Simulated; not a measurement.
# linear K chain under tension and compression

Aim: how do moment and conductance of the linear K chain follow its length?

Program: an electronic-structure code. Level of theory: DFT PBE, plane waves, PAW; relaxation of a chain's period, in the first sound run; inputs show where later runs differ. Results are calculated unless marked as measured.

Most raw output is cut from this account.

## Step 1: Set-up

The cell holds 1 atom: 1 K. Its edges and angles: a = 12.000 Å, b = 12.000 Å, c = 3.776 Å, α = 90.0°, β = 90.0°, γ = 90.0°. Vacuum lies along a and b. The structure's axis is c.

Coordinates:

```cif
data_structure
_symmetry_space_group_name_H-M 'P 1'
_symmetry_Int_Tables_number 1
_cell_length_a 12.0000
_cell_length_b 12.0000
_cell_length_c 3.7758
_cell_angle_alpha 90.000
_cell_angle_beta 90.000
_cell_angle_gamma 90.000
_cell_volume 543.72
loop_
_atom_site_label
_atom_site_type_symbol
_atom_site_fract_x
_atom_site_fract_y
_atom_site_fract_z
_atom_site_occupancy
K1 K 0.50000 0.50000 0.00000 1
```

## Step 2: The relaxed wire

Band widths follow the bond lengths, so the chain is relaxed first. The atoms and the third cell vector are free; the box across stays fixed as vacuum. Moments are seeded so that a magnetic state can form if it lies lower. A Fermi-Dirac smearing is set since the result may be a metal. The pressure printed is a third of the stress's trace over the whole box, vacuum included; only the stress along the axis is relaxed.

File input.yaml:

```yaml
crystal:
  lattice:
    - [12.0, 0.0, 0.0]
    - [0.0, 12.0, 0.0]
    - [0.0, 0.0, 3.7758]
  atoms:
    - { symbol: K, position: [0.5, 0.5, 0.0], spin: 0.5 }
magnetization:
  spin_polarized: true
kpoints:
  mp_grid: { grid: [1, 1, 22] }
scf:
  occupations: { method: fermi_dirac, width: 0.05 }
hamiltonian:
  xc: pbe
relax:
  cell: { fix: [a, b, alpha, beta, gamma] }
  max_steps: 60
```

Command:

```sh
$ dft run input.yaml --threads 8 --pin off --max-ram 16384MiB --backend cpu --events-out ev --progress --plain --runs-dir out
```

Elapsed: 7.6 s, on 8 threads of Arm Neoverse V2, shared host; peak memory 0.81 GiB; 54 s of CPU time.

Step by step:

| step | energy less that of the first step (eV) | largest force component (eV/Å) | pressure (GPa) | volume (Å³) |
| --- | --- | --- | --- | --- |
| 1 | 0.0000 | 0.0000 | 0.08 | 543.72 |
| 2 | -0.0057 | 0.0000 | 0.07 | 547.59 |
| 3 | -0.0334 | 0.0000 | 0.03 | 574.09 |
| 4 | -0.0446 | 0.0000 | 0.00 | 600.40 |
| 5 | -0.0453 | 0.0000 | -0.01 | 608.52 |
| 6* | -0.0454 | 0.0000 | 0.00 | 608.52 |

Relaxation steps marked * repeat the geometry before them on a plane-wave basis chosen anew for their cell, so energy and pressure can jump there.

| cell as run | before | after | change |
| --- | --- | --- | --- |
| c (Å) | 3.776 | 4.226 | +11.9 % |

Final coordinates:

```xyz
1
Lattice="12.0000 0.0000 0.0000 0.0000 12.0000 0.0000 0.0000 0.0000 4.2259" Properties=species:S:1:pos:R:3
K     6.0000    6.0000    0.0000
```

This step gave:

| Item | Value |
| --- | --- |
| energy at zero smearing | -1537.3053 eV |
| cell length along the wire | 4.226 Å |

The cell's length comes to 4.226 Å with no moment.

## Step 3: At a set period, period over the relaxed period 0.88, k-mesh 1×1×22

This step: DFT PBE, plane waves, PAW; channels and complex bands of a perfect chain.

The period is set to 0.88 times the relaxed one: shorter bonds widen the bands.

The cell differs from the one that the last finished run ended in (c 4.226 → 3.719 Å).

input.yaml, the sections that differ from step 2:

```yaml
crystal:
  lattice:
    - [12.0, 0.0, 0.0]
    - [0.0, 12.0, 0.0]
    - [0.0, 0.0, 3.7187536792]
  atoms:
    - { symbol: K, position: [0.5, 0.5, 0.0], spin: 0.5 }
output:
  transmission:
    e_range: [-2, 2]
    de: 0.035
    kmesh: [1, 1]
    reduced_basis: true
    leads: [[0, 0]]
  stress: true
# magnetization, kpoints, scf, hamiltonian: as in step 2
# relax: removed
```

Elapsed: 64 s, on 8 threads; peak memory 1.2 GiB.

This step gave:

```yaml
energy_at_zero_smearing: -1537.2473 eV
channels_at_the_energy_nearest_the_fermi_level_spin_up: 1
channels_at_the_energy_nearest_the_fermi_level_spin_down: 1
conductance_of_the_lead_as_this_run_defines_it: 1.0000 G₀
band_gap: 0 eV
```

The open channels of the lead by energy, zero at the Fermi level:

| energy (eV) | spin up | spin down |
| --- | --- | --- |
| -2.00 | 0 | 0 |
| -1.90 | 0 | 0 |
| -1.79 | 0 | 0 |
| -1.69 | 0 | 0 |
| -1.58 | 0 | 0 |
| -1.48 | 0 | 0 |
| -1.37 | 0 | 0 |
| -1.23 | 0 | 0 |
| -1.12 | 0 | 0 |
| -1.02 | 0 | 0 |
| -0.92 | 0 | 0 |
| -0.81 | 1 | 1 |
| -0.70 | 1 | 1 |
| -0.60 | 1 | 1 |
| -0.49 | 1 | 1 |
| -0.39 | 1 | 1 |
| -0.28 | 1 | 1 |
| -0.18 | 1 | 1 |
| -0.07 | 1 | 1 |
| -0.01 | 1 | 1 |
| 0.07 | 1 | 1 |
| 0.17 | 1 | 1 |
| 0.28 | 1 | 1 |
| 0.38 | 1 | 1 |
| 0.48 | 1 | 1 |
| 0.59 | 1 | 1 |
| 0.69 | 1 | 1 |
| 0.80 | 1 | 1 |
| 0.91 | 1 | 1 |
| 1.01 | 1 | 1 |
| 1.11 | 3 | 3 |
| 1.22 | 3 | 3 |
| 1.36 | 3 | 3 |
| 1.47 | 3 | 3 |
| 1.57 | 3 | 3 |
| 1.68 | 3 | 3 |
| 1.78 | 3 | 3 |
| 1.89 | 4 | 4 |
| 1.99 | 3 | 3 |

At the computed energy nearest the Fermi level there are 1 spin-up and 1 spin-down channels, and the thermal average gives 1.000 G₀.

## Step 4: At a set period, period over the relaxed period 0.92, k-mesh 1×1×21

The period is set to 0.92 times the relaxed one: shorter bonds widen the bands.

The cell differs from the one that the last finished run ended in (c 3.719 → 3.888 Å).

Changes to input.yaml since step 3:

```diff
@@ -4,3 +4,3 @@
     - [0.0, 12.0, 0.0]
-    - [0.0, 0.0, 3.7187536792]
+    - [0.0, 0.0, 3.8877879374]
   atoms:
@@ -10,3 +10,3 @@
 kpoints:
-  mp_grid: { grid: [1, 1, 22] }
+  mp_grid: { grid: [1, 1, 21] }
 scf:
```

Elapsed: 63 s, on 8 threads; peak memory 1.2 GiB; 5.7 min of CPU time.

At the computed energy nearest the Fermi level there are 1 spin-up and 1 spin-down channels, and the thermal average gives 1.000 G₀.

## Step 5: At a set period, period over the relaxed period 0.96, k-mesh 1×1×20

The period is set to 0.96 times the relaxed one: shorter bonds widen the bands.

The cell differs from the one that the last finished run ended in (c 3.888 → 4.057 Å).

Changes to input.yaml since step 4:

```diff
@@ -4,3 +4,3 @@
     - [0.0, 12.0, 0.0]
-    - [0.0, 0.0, 3.8877879374]
+    - [0.0, 0.0, 4.0568221955]
   atoms:
@@ -10,3 +10,3 @@
 kpoints:
-  mp_grid: { grid: [1, 1, 21] }
+  mp_grid: { grid: [1, 1, 20] }
 scf:
```

Run time: 58 s. Hardware: 8 threads; peak memory 1.2 GiB.

At the computed energy nearest the Fermi level there are 1 spin-up and 1 spin-down channels, and the thermal average gives 1.000 G₀.

## Step 6: At a set period, period over the relaxed period 1, k-mesh 1×1×19

The period is set to 1.0 times the relaxed one, as the point of reference.

Changes to input.yaml since step 5:

```diff
@@ -4,3 +4,3 @@
     - [0.0, 12.0, 0.0]
-    - [0.0, 0.0, 4.0568221955]
+    - [0.0, 0.0, 4.2258564536]
   atoms:
@@ -10,3 +10,3 @@
 kpoints:
-  mp_grid: { grid: [1, 1, 20] }
+  mp_grid: { grid: [1, 1, 19] }
 scf:
```

Wall time 73 s (8 threads); peak memory 1.3 GiB.

The open channels of the lead by energy, zero at the Fermi level:

| energy (eV) | spin up | spin down |
| --- | --- | --- |
| -2.00 | 0 | 0 |
| -1.90 | 0 | 0 |
| -1.79 | 0 | 0 |
| -1.69 | 0 | 0 |
| -1.58 | 0 | 0 |
| -1.48 | 0 | 0 |
| -1.37 | 0 | 0 |
| -1.23 | 0 | 0 |
| -1.12 | 0 | 0 |
| -1.02 | 0 | 0 |
| -0.92 | 0 | 0 |
| -0.81 | 0 | 0 |
| -0.70 | 0 | 0 |
| -0.60 | 1 | 1 |
| -0.49 | 1 | 1 |
| -0.39 | 1 | 1 |
| -0.28 | 1 | 1 |
| -0.18 | 1 | 1 |
| -0.07 | 1 | 1 |
| -0.01 | 1 | 1 |
| 0.07 | 1 | 1 |
| 0.17 | 1 | 1 |
| 0.28 | 1 | 1 |
| 0.38 | 1 | 1 |
| 0.48 | 1 | 1 |
| 0.59 | 1 | 1 |
| 0.69 | 1 | 1 |
| 0.80 | 1 | 1 |
| 0.91 | 1 | 1 |
| 1.01 | 1 | 1 |
| 1.11 | 1 | 1 |
| 1.22 | 1 | 1 |
| 1.36 | 3 | 3 |
| 1.47 | 3 | 3 |
| 1.57 | 2 | 2 |
| 1.68 | 2 | 2 |
| 1.78 | 2 | 2 |
| 1.89 | 4 | 4 |
| 1.99 | 4 | 4 |

At the computed energy nearest the Fermi level there are 1 spin-up and 1 spin-down channels, and the thermal average gives 1.000 G₀.

## Step 7: The chain at a fixed length, period over the relaxed period 1.04, k-mesh 1×1×19

The period is set to 1.04 times the relaxed one: longer bonds narrow the bands.

The cell differs from the one that the last finished run ended in (c 4.226 → 4.395 Å).

Changes to input.yaml since step 6:

```diff
@@ -4,3 +4,3 @@
     - [0.0, 12.0, 0.0]
-    - [0.0, 0.0, 4.2258564536]
+    - [0.0, 0.0, 4.3948907118]
   atoms:
```

The job ended after 67 s (8 threads; peak memory 1.3 GiB).

At the computed energy nearest the Fermi level there are 1 spin-up and 1 spin-down channels, and the thermal average gives 1.000 G₀. The change of length costs 0.004 eV a cell and leaves no moment.

## Step 8: The chain at a fixed length, period over the relaxed period 1.08, k-mesh 1×1×18

The period is set to 1.08 times the relaxed one: longer bonds narrow the bands.

The cell differs from the one that the last finished run ended in (c 4.395 → 4.564 Å).

Changes to input.yaml since step 7:

```diff
@@ -4,3 +4,3 @@
     - [0.0, 12.0, 0.0]
-    - [0.0, 0.0, 4.3948907118]
+    - [0.0, 0.0, 4.5639249699]
   atoms:
@@ -10,3 +10,3 @@
 kpoints:
-  mp_grid: { grid: [1, 1, 19] }
+  mp_grid: { grid: [1, 1, 18] }
 scf:
```

Wall time 67 s (8 threads); peak memory 1.3 GiB.

At the computed energy nearest the Fermi level there are 1 spin-up and 1 spin-down channels, and the thermal average gives 1.000 G₀. The change of length costs 0.014 eV a cell and leaves no moment.

## Step 9: The chain at a fixed length, period over the relaxed period 1.13, k-mesh 1×1×17

The period is set to 1.13 times the relaxed one: longer bonds narrow the bands.

The cell differs from the one that the last finished run ended in (c 4.564 → 4.775 Å).

Changes to input.yaml since step 8:

```diff
@@ -4,3 +4,3 @@
     - [0.0, 12.0, 0.0]
-    - [0.0, 0.0, 4.5639249699]
+    - [0.0, 0.0, 4.7752177926]
   atoms:
@@ -10,3 +10,3 @@
 kpoints:
-  mp_grid: { grid: [1, 1, 18] }
+  mp_grid: { grid: [1, 1, 17] }
 scf:
```

Wall time 62 s (8 threads); peak memory 1.3 GiB; 6 min of CPU time.

Open channels of the lead against energy, zero at the Fermi level:

| energy (eV) | spin up | spin down |
| --- | --- | --- |
| -0.495 | 0 | 0 |
| -0.390 | 1 | 1 |
| -0.285 | 1 | 1 |
| -0.215 | 1 | 1 |
| -0.110 | 1 | 1 |
| -0.005 | 1 | 1 |
| 0.100 | 1 | 1 |
| 0.205 | 1 | 1 |
| 0.310 | 1 | 1 |
| 0.415 | 1 | 1 |
| 0.485 | 1 | 1 |
| 0.590 | 1 | 1 |
| 0.695 | 1 | 1 |
| 0.800 | 1 | 1 |
| 0.905 | 1 | 1 |
| 1.010 | 1 | 1 |
| 1.115 | 1 | 1 |
| 1.185 | 1 | 1 |
| 1.290 | 0 | 0 |
| 1.395 | 3 | 3 |
| 1.500 | 3 | 3 |
| 1.605 | 3 | 3 |
| 1.710 | 3 | 3 |
| 1.815 | 3 | 3 |
| 1.885 | 3 | 3 |

At the computed energy nearest the Fermi level there are 1 spin-up and 1 spin-down channels, and the thermal average gives 1.000 G₀. The change of length costs 0.036 eV a cell and leaves no moment.

## Step 10: At a set period, period over the relaxed period 1.2, k-mesh 1×1×16

The period is set to 1.2 times the relaxed one: longer bonds narrow the bands.

The cell differs from the one that the last finished run ended in (c 4.775 → 5.071 Å).

Changes to input.yaml since step 9:

```diff
@@ -4,3 +4,3 @@
     - [0.0, 12.0, 0.0]
-    - [0.0, 0.0, 4.7752177926]
+    - [0.0, 0.0, 5.0710277444]
   atoms:
@@ -10,3 +10,3 @@
 kpoints:
-  mp_grid: { grid: [1, 1, 17] }
+  mp_grid: { grid: [1, 1, 16] }
 scf:
```

Wall time 72 s (8 threads); peak memory 1.5 GiB; 7.1 min of CPU time.

At the computed energy nearest the Fermi level there are 1 spin-up and 1 spin-down channels, and the thermal average gives 1.000 G₀. The change of length costs 0.076 eV a cell and leaves no moment.

## Step 11: At a set period, period over the relaxed period 1.3, k-mesh 1×1×15

The period is set to 1.3 times the relaxed one: longer bonds narrow the bands.

The cell differs from the one that the last finished run ended in (c 5.071 → 5.494 Å).

Changes to input.yaml since step 10:

```diff
@@ -4,3 +4,3 @@
     - [0.0, 12.0, 0.0]
-    - [0.0, 0.0, 5.0710277444]
+    - [0.0, 0.0, 5.4936133897]
   atoms:
@@ -10,3 +10,3 @@
 kpoints:
-  mp_grid: { grid: [1, 1, 16] }
+  mp_grid: { grid: [1, 1, 15] }
 scf:
```

It took 70 s on 8 threads; peak memory 1.5 GiB; 6.9 min of CPU time.

The open channels of the lead by energy, zero at the Fermi level:

| energy (eV) | spin up | spin down |
| --- | --- | --- |
| -0.390 | 0 | 0 |
| -0.285 | 1 | 1 |
| -0.215 | 1 | 1 |
| -0.110 | 1 | 1 |
| -0.005 | 1 | 1 |
| 0.100 | 1 | 1 |
| 0.205 | 1 | 1 |
| 0.310 | 1 | 1 |
| 0.415 | 1 | 1 |
| 0.485 | 1 | 1 |
| 0.590 | 1 | 1 |
| 0.695 | 1 | 1 |
| 0.800 | 1 | 1 |
| 0.905 | 1 | 1 |
| 1.010 | 0 | 0 |
| 1.115 | 1 | 1 |
| 1.185 | 1 | 1 |
| 1.290 | 1 | 1 |
| 1.395 | 1 | 1 |
| 1.500 | 3 | 3 |
| 1.605 | 3 | 3 |
| 1.710 | 3 | 3 |
| 1.815 | 3 | 3 |
| 1.885 | 3 | 3 |

At the computed energy nearest the Fermi level there are 1 spin-up and 1 spin-down channels, and the thermal average gives 1.000 G₀. The change of length costs 0.141 eV a cell and leaves no moment.

## Step 12: Comparing the runs

Times are for 8 threads of Arm Neoverse V2, shared host. The runs compared:

| no. | period over the relaxed period | conductance of the lead as this run defines it (G₀) | energy at zero smearing less the lowest (eV) | time | memory (GiB) |
| --- | --- | --- | --- | --- | --- |
| 1 | 0.88 | 1.0000 | 0.05710 | 64 s | 1.2 |
| 2 | 0.92 | 1.0000 | 0.02395 | 63 s | 1.2 |
| 3 | 0.96 | 1.0000 | 0.006532 | 58 s | 1.2 |
| 4 | 1 | 1.0000 | 0 | 73 s | 1.3 |
| 5 | 1.04 | 1.0000 | 0.003732 | 67 s | 1.3 |
| 6 | 1.08 | 1.0000 | 0.01384 | 67 s | 1.3 |
| 7 | 1.13 | 1.0000 | 0.03602 | 62 s | 1.3 |
| 8 | 1.2 | 1.0000 | 0.07606 | 72 s | 1.5 |
| 9 | 1.3 | 1.0000 | 0.1410 | 70 s | 1.5 |

## Step 13: The same system on other settings

This step: DFT PBE, plane waves, PAW; channels and complex bands of a perfect chain; changed: output.transmission.de = 0.5, output.transmission.e_range = [-2, 2], scf.max_iter = 100.

The input of the run at the relaxed period is made doubtful on purpose.

File input.yaml:

```yaml
crystal:
  lattice:
    - [12.0, 0.0, 0.0]
    - [0.0, 12.0, 0.0]
    - [0.0, 0.0, 4.2258564536]
  atoms:
    - { symbol: K, position: [0.5, 0.5, 0.0], spin: 0.5 }
magnetization:
  spin_polarized: true
kpoints:
  mp_grid: { grid: [1, 1, 19] }
scf:
  occupations: { method: fermi_dirac, width: 0.05 }
  max_iter: 100
hamiltonian:
  xc: pbe
output:
  transmission:
    e_range: [-2, 2]
    de: 0.5
    kmesh: [1, 1]
    reduced_basis: true
    leads: [[0, 0]]
  stress: true
```

Wall time 30 s (8 threads); peak memory 1.3 GiB; 2.2 min of CPU time.

Residual by cycle:

cycle, log10 residual and a bar from the least value:
```
        1       -1.5 ##############################
        2       -1.8 #############################
        3       -3.1 #########################
        4       -4.6 ####################
        5       -5.1 ###################
        6       -6.6 ##############
        7       -7.0 #############
        8       -7.3 ############
        9       -9.2 ######
       10      -10.2 ###
       11      -11.0 
       12      -10.6 #
```

The run finished. A setting was moved off its sound value on purpose, so it serves as a test and not as the result.

The fault put into the input: an energy step too wide for a conductance (output.transmission.de = 0.5 and output.transmission.e_range = [-2, 2]).

## Step 14: What came out

| Quantity | Value |
| --- | --- |
| relaxed cell length | 4.226 Å |
| conductance at period × 0.88 | 1.000 G₀ |
| conductance at period × 1.0 | 1.000 G₀ |
| conductance at period × 1.13 | 1.000 G₀ |
| conductance at period × 1.3 | 1.000 G₀ |
| absolute moment at period × 0.88 | 0 μB |
| absolute moment at period × 1.0 | 0 μB |
| absolute moment at period × 1.3 | 0 μB |

What this shows: No moment survives at any length. Transport is coherent and elastic here: the atoms are frozen, so scattering by vibrations plays no part. The lead's cell of one atom keeps the chain straight and evenly spaced; a zigzag or dimerised form may lie lower.

[Logs are printed without paths, hosts, clocks, repeated set-up lines and the standing remarks that a program may print on its own settings, such as how far it seeks lower states.]

[Hosts, paths, dates, database ids (printed as entryN), source tags and the programs' standing remarks are cut or masked in the printed files.]
